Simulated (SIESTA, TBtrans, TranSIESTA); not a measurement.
# Transport through 5 layers of Pt in Cu(100), on the host's in-plane sites (relaxed at zero bias, lead layers held), part 2 of 2

Which level of theory is enough for the transmission of 5 layers of Pt in Cu(100), on the host's in-plane sites (relaxed at zero bias, lead layers held)? The current runs along the third cell vector; the first and last atoms are layers of the leads.

SIESTA 5.4.2, TranSIESTA 5.4.2 and TBtrans 5.4.2; PBE, numerical atomic orbitals (DZP), PseudoDojo norm-conserving files converted to PSML; other levels are named step by step (the session's first sound run).

So far, conductance (G₀): step 6 (transmission at zero bias) 0.574. Also open channels of the lead: step 6 0.892.

In doubt: a PseudoDojo file used here is known to give poor structures and forces (steps 8, 11, 12), which bears on pressures, cells, forces and phonons.

### 8. T(E) at 0 V

This step: PBE, numerical atomic orbitals (SZP), PseudoDojo norm-conserving files converted to PSML; Hamiltonian of the periodic cell between leads' self-energies (TBtrans 5.4.2).

Contents of TBT.fdf:

```
TS.Voltage 0 eV
TBT.HS DEV.TSHS
%block TBT.k
  20 0 0 0.0
  0 20 0 0.0
  0 0 1 0.0
%endblock TBT.k
%block TBT.Contour.line
  from -0.62 eV to 0.62 eV
  delta 0.04 eV
  method mid-rule
%endblock TBT.Contour.line
TBT.T.Bulk true
TBT.DOS.Gf true
TBT.T.Eig 0
TBT.Elecs.Eta 0.0001 eV
%include DEV.fdf
```

Launch:

```console
$ OMP_NUM_THREADS=1 mpirun -n 4 tbtrans TBT.fdf > szp.tbt0.out
```

Run time: 31 s. Hardware: 4 MPI ranks of Arm Neoverse V1, shared host; peak memory 0.18 GiB.

One spin. Table of transmission by energy, zero at the Fermi level:

energy (eV), transmission and a bar from the least value:
```
   -0.600      0.421 #############
   -0.560      0.427 ##############
   -0.520      0.448 ###################
   -0.480      0.416 ############
   -0.440      0.365 
   -0.400      0.433 ################
   -0.360      0.436 ################
   -0.320      0.419 ############
   -0.280      0.410 ##########
   -0.240      0.412 ###########
   -0.200      0.378 ###
   -0.160      0.405 #########
   -0.120      0.441 #################
   -0.080      0.478 ##########################
   -0.040      0.495 ##############################
    0.000      0.466 #######################
    0.040      0.451 ####################
    0.080      0.457 #####################
    0.120      0.422 #############
    0.160      0.436 ################
    0.200      0.444 ##################
    0.240      0.481 ###########################
    0.280      0.469 ########################
    0.320      0.476 ##########################
    0.360      0.460 ######################
    0.400      0.456 #####################
    0.440      0.450 ####################
    0.480      0.451 ####################
    0.520      0.446 ###################
    0.560      0.444 ##################
    0.600      0.463 #######################
```

The conductance is 0.468 G0, 18 % under that of the case periodic cell. The layers next to the electrodes carry up to 3.5 times the density of states of their neighbours, as a mean over the energy window, which a clean join to the bulk electrodes would not give, so these densities of states aren't the junction's own. In two junctions of this kind that were run again with their own Hamiltonian in the electrode layers, the excess vanished and the conductance moved by 4 and 5 % (one of them with a smaller broadening too); single k-points can move more. Per area that is a resistance of 0.00183 Ω µm², or 0.886 fΩ m² once the contact resistance of the lead's 0.9071 channels (thermal mean) is taken off.

### 9. Self-consistent junction, 0 V, case functional LDA, periodic cell

This step: LDA, numerical atomic orbitals (DZP), PseudoDojo norm-conserving files converted to PSML; periodic run of the junction (SIESTA 5.4.2).

Changed here: functional LDA, periodic cell. The functional moves the levels of the channel against the Fermi level. The electrode was run again at this level first.

Contents of DEV.fdf:

```
SystemLabel DEV
NumberOfAtoms 18
NumberOfSpecies 2
%block ChemicalSpeciesLabel
  1 29 Cu
  2 78 Pt
%endblock ChemicalSpeciesLabel
LatticeConstant 1.0 Ang
%block LatticeVectors
  2.573869 0.000000 0.000000
  0.000000 2.573869 0.000000
  0.000000 0.000000 35.466163
%endblock LatticeVectors
AtomicCoordinatesFormat Ang
%block AtomicCoordinatesAndAtomicSpecies
  0.000000 0.000000 0.910000 1
  1.286934 1.286934 2.730000 1
  0.000000 0.000000 4.550000 1
  1.286934 1.286934 6.370000 1
  -0.000001 -0.000000 8.373963 1
  1.286935 1.286934 10.335289 1
  0.000000 0.000000 12.368852 2
  1.286934 1.286934 14.602662 2
  -0.000000 -0.000000 16.825215 2
  1.286934 1.286934 19.045802 2
  -0.000001 -0.000001 21.276687 2
  1.286934 1.286934 23.299674 1
  0.000000 -0.000000 25.242263 1
  1.286935 1.286935 27.175530 1
  0.000000 0.000000 29.096163 1
  1.286934 1.286934 30.916163 1
  0.000000 0.000000 32.736163 1
  1.286934 1.286934 34.556163 1
%endblock AtomicCoordinatesAndAtomicSpecies
XC.Functional LDA
XC.Authors PW92
PAO.BasisSize DZP
PAO.EnergyShift 0.01 Ry
PAO.SplitNorm 0.15
Mesh.Cutoff 300 Ry
ElectronicTemperature 300 K
Spin non-polarized
MaxSCFIterations 200
SCF.MustConverge true
SCF.DM.Tolerance 0.0001
SCF.H.Tolerance 0.001 eV
SCF.Mixer.Method Pulay
SCF.Mixer.Weight 0.05
SCF.Mixer.History 10
WriteMullikenPop 1
%block kgrid.MonkhorstPack
  10 0 0 0.0
  0 10 0 0.0
  0 0 2 0.0
%endblock kgrid.MonkhorstPack
%block TS.Elecs
  Left
  Right
%endblock TS.Elecs
%block TS.Elec.Left
  HS ELEC.TSHS
  DM-init bulk
  chemical-potential Left
  semi-inf-direction -A3
  electrode-position 1
  bulk true
  Eta 0.0001 eV
  Out-of-core true
  tbt.Out-of-core false
%endblock TS.Elec.Left
%block TS.Elec.Right
  HS ELEC.TSHS
  DM-init bulk
  chemical-potential Right
  semi-inf-direction +A3
  electrode-position end -1
  bulk true
  Eta 0.0001 eV
  Out-of-core true
  tbt.Out-of-core false
%endblock TS.Elec.Right
%block TS.ChemPots
  Left
  Right
%endblock TS.ChemPots
%block TS.ChemPot.Left
  mu V/2
  contour.eq
    begin
      C-Left
      T-Left
    end
%endblock TS.ChemPot.Left
%block TS.Contour.C-Left
  part circle
  from -130.0 eV + V/2 to -10 kT + V/2
  points 40
  method g-legendre
%endblock TS.Contour.C-Left
%block TS.Contour.T-Left
  part tail
  from prev to inf
  points 10
  method g-fermi
%endblock TS.Contour.T-Left
%block TS.ChemPot.Right
  mu -V/2
  contour.eq
    begin
      C-Right
      T-Right
    end
%endblock TS.ChemPot.Right
%block TS.Contour.C-Right
  part circle
  from -130.0 eV - V/2 to -10 kT - V/2
  points 40
  method g-legendre
%endblock TS.Contour.C-Right
%block TS.Contour.T-Right
  part tail
  from prev to inf
  points 10
  method g-fermi
%endblock TS.Contour.T-Right
TS.Elecs.Neglect.Principal true
TS.Contours.Eq.Pole 2.5 eV
%block TS.Contours.nEq
  neq
%endblock TS.Contours.nEq
%block TS.Contour.nEq.neq
  part line
  from -|V|/2 - 5 kT to |V|/2 + 5 kT
  delta 0.02 eV
  method mid-rule
%endblock TS.Contour.nEq.neq
Diag.ParallelOverK true
SaveElectrostaticPotential true
DM.UseSaveDM true
SolutionMethod diagon
TS.HS.Save true
```

Launch:

```console
$ OMP_NUM_THREADS=1 mpirun -n 4 siesta DEV.fdf > lda.scf0.out
```

Run time: 3.5 min. Hardware: 4 MPI ranks; peak memory 0.95 GiB.

Counted from each run's Fermi level, the end layer's on-site energies lie 0.064 eV from those of the bulk electrode, a step that scatters a little.

### 10. Transmission at zero bias

This step: LDA, numerical atomic orbitals (DZP), PseudoDojo norm-conserving files converted to PSML; Hamiltonian of the periodic cell between leads' self-energies (TBtrans 5.4.2).

TBT.fdf is that of step 8.

Launch:

```console
$ OMP_NUM_THREADS=1 mpirun -n 4 tbtrans TBT.fdf > lda.tbt0.out
```

The job ended after 85 s (4 MPI ranks; peak memory 0.2 GiB).

One spin. Table of transmission by energy, zero at the Fermi level:

```tsv
energy (eV)	transmission
-0.600	0.502
-0.560	0.507
-0.520	0.550
-0.480	0.484
-0.440	0.526
-0.360	0.523
-0.320	0.532
-0.240	0.530
-0.200	0.491
-0.160	0.518
-0.080	0.610
-0.040	0.604
0.000	0.567
0.040	0.550
0.080	0.526
0.160	0.500
0.200	0.535
0.240	0.546
0.320	0.549
0.360	0.551
0.440	0.561
0.480	0.567
0.520	0.572
0.560	0.559
0.600	0.553
```

The conductance is 0.570 G0, 0.62 % under that of the case periodic cell. The layers next to the electrodes carry up to 12 times the density of states of their neighbours, as a mean over the energy window, which a clean join to the bulk electrodes would not give, so these densities of states aren't the junction's own. In two junctions of this kind that were run again with their own Hamiltonian in the electrode layers, the excess vanished and the conductance moved by 4 and 5 % (one of them with a smaller broadening too); single k-points can move more. Per area that is a resistance of 0.00150 Ω µm², or 0.547 fΩ m² once the contact resistance of the lead's 0.8971 channels (thermal mean) is taken off.

### 11. The junction at zero bias

This step: PBE, numerical atomic orbitals (DZP), PseudoDojo norm-conserving files converted to PSML; periodic run of the junction (SIESTA 5.4.2).

 The transverse mesh named in this case acts in the transmission step alone.

DEV.fdf: that of step 9 with these lines changed.

```diff
@@ -34,4 +34,4 @@
 %endblock AtomicCoordinatesAndAtomicSpecies
-XC.Functional LDA
-XC.Authors PW92
+XC.Functional GGA
+XC.Authors PBE
 PAO.BasisSize DZP
```

Launch:

```console
$ OMP_NUM_THREADS=1 mpirun -n 4 siesta DEV.fdf > dense.scf0.out
```

The job ended after 3.5 min (4 MPI ranks; peak memory 0.95 GiB).

Counted from each run's Fermi level, the end layer's on-site energies lie 0.066 eV from those of the bulk electrode, a step that scatters a little.

### 12. Transmission at zero bias

This step: PBE, numerical atomic orbitals (DZP), PseudoDojo norm-conserving files converted to PSML; Hamiltonian of the periodic cell between leads' self-energies (TBtrans 5.4.2).

TBT.fdf: that of step 10 with these lines changed.

```diff
@@ -3,4 +3,4 @@
 %block TBT.k
-  20 0 0 0.0
-  0 20 0 0.0
+  40 0 0 0.0
+  0 40 0 0.0
   0 0 1 0.0
```

Launch:

```console
$ OMP_NUM_THREADS=1 mpirun -n 4 tbtrans TBT.fdf > dense.tbt0.out
```

Run time: 5.6 min. Hardware: 4 MPI ranks; peak memory 0.26 GiB.

One spin. Transmission against energy, zero at the Fermi level:

energy (eV), transmission and a bar from the least value:
```
   -0.600      0.542 ######################
   -0.560      0.532 ####################
   -0.520      0.521 #################
   -0.480      0.507 #############
   -0.440      0.475 #####
   -0.400      0.469 ###
   -0.360      0.457 
   -0.320      0.474 #####
   -0.280      0.488 ########
   -0.240      0.502 ############
   -0.200      0.519 ################
   -0.160      0.526 ##################
   -0.120      0.563 ############################
   -0.080      0.560 ###########################
   -0.040      0.560 ###########################
    0.000      0.554 ##########################
    0.040      0.545 #######################
    0.080      0.529 ###################
    0.120      0.525 ##################
    0.160      0.521 #################
    0.200      0.533 ####################
    0.240      0.551 #########################
    0.280      0.562 ############################
    0.320      0.555 ##########################
    0.360      0.562 ############################
    0.400      0.565 ############################
    0.440      0.562 ############################
    0.480      0.564 ############################
    0.520      0.570 ##############################
    0.560      0.563 ############################
    0.600      0.559 ###########################
```

The conductance is 0.551 G0, 3.9 % under that of the case periodic cell. The layers next to the electrodes carry up to 7.5 times the density of states of their neighbours, as a mean over the energy window, which a clean join to the bulk electrodes would not give, so these densities of states aren't the junction's own. In two junctions of this kind that were run again with their own Hamiltonian in the electrode layers, the excess vanished and the conductance moved by 4 and 5 % (one of them with a smaller broadening too); single k-points can move more. Per area that is a resistance of 0.00155 Ω µm², or 0.610 fΩ m² once the contact resistance of the lead's 0.9082 channels (thermal mean) is taken off.

### 13. Levels compared

This step: transmission of one junction over levels of basis, functional and code, with cost (SIESTA post-processed).

The levels are set side by side. They share one geometry, unless a row names other leads, so they differ by the settings that each row names.

Times from shared hosts. Ladder, by row:

```tsv
level	program	T at E_F, sum over listed spins	conductance (G0)	r.m.s. of T(E) from the first row	core-minutes, all zero-bias steps
periodic cell	TBtrans	0.5718	0.5737	0	20.8
basis SZP, periodic cell	TBtrans	0.4661	0.4677	0.1042	9.1
functional LDA, periodic cell	TBtrans	0.5674	0.5701	0.01302	20.48
periodic cell, transverse k mesh 40×40	TBtrans	0.5536	0.5511	0.02979	37.56
```

1e-10 stands for smaller values and for energies where a level's lead has no channel. The transmission by energy, zero at the Fermi level:

```tsv
energy (eV)	periodic cell	basis SZP, periodic cell	functional LDA, periodic cell	periodic cell, transverse k mesh …
-0.600	0.497	0.421	0.502	0.542
-0.560	0.509	0.427	0.507	0.532
-0.520	0.556	0.448	0.550	0.521
-0.440	0.487	0.365	0.526	0.475
-0.400	0.528	0.433	0.529	0.469
-0.360	0.553	0.436	0.523	0.457
-0.320	0.537	0.419	0.532	0.474
-0.280	0.519	0.410	0.511	0.488
-0.200	0.498	0.378	0.491	0.519
-0.160	0.529	0.405	0.518	0.526
-0.120	0.571	0.441	0.577	0.563
-0.080	0.588	0.478	0.610	0.560
-0.040	0.602	0.495	0.604	0.560
0.000	0.572	0.466	0.567	0.554
0.040	0.560	0.451	0.550	0.545
0.080	0.549	0.457	0.526	0.529
0.120	0.509	0.422	0.506	0.525
0.160	0.508	0.436	0.500	0.521
0.200	0.527	0.444	0.535	0.533
0.280	0.571	0.469	0.550	0.562
0.320	0.553	0.476	0.549	0.555
0.360	0.554	0.460	0.551	0.562
0.400	0.555	0.456	0.555	0.565
0.440	0.558	0.450	0.561	0.562
0.520	0.571	0.446	0.572	0.570
0.560	0.562	0.444	0.559	0.563
0.600	0.553	0.463	0.553	0.559
```

### 14. Summary of results

```yaml
conductance_periodic_cell: 0.574 G₀
conductance_basis_szp_periodic_cell: 0.468 G₀
conductance_functional_lda_periodic_cell: 0.570 G₀
conductance_periodic_cell_transverse_k_mesh_40x40: 0.551 G₀
largest_force_component_left_on_a_free_atom_in_the_relaxation_shown_at_its_settings: 0.0574 eV/Å
```

In words: The conductance is 0.574 G0 by periodic cell and spans 0.468 (basis SZP, periodic cell) to 0.574 G0 (periodic cell) over the 4 levels of the ladder counted here; side tests aren't counted. So the choice matters moderately. In the case periodic cell the junction passes 64 % of what the lead's channels allow. Among rungs that give a conductance the cost spans 9.1 to 38 core-minutes on shared hosts, where costs within about 30 % count as alike and the number of cycles enters too; among the ladder's rungs the cheapest within 10 % of the conductance by periodic cell is functional LDA, periodic cell or periodic cell, a match at the Fermi level that need not hold over the whole curve. T(E) is not on one transverse mesh throughout (20×20 and 40×40), so differences between cases hold the meshes' errors too. The join to the bulk electrodes is poor in 4 of the transmission runs shown, as the density of states beside them shows, so differences of a few per cent between cases aren't significant. The film keeps the host's in-plane lattice and layer stacking, a strained phase that need not be stable. Spin-orbit coupling is left out. Of the session's 16 records, 4 are not shown: repeated electrode runs and relaxations, cycles of the same form as earlier ones, some side tests of settings, or summaries that rest on unsound runs.

[Logs are printed without paths, hosts, clocks, repeated set-up lines and the standing remarks that a program may print on its own settings, such as how far it seeks lower states.]

[Hosts, paths, dates, database ids (printed as entryN), source tags and the programs' standing remarks are cut or masked in the printed files.]
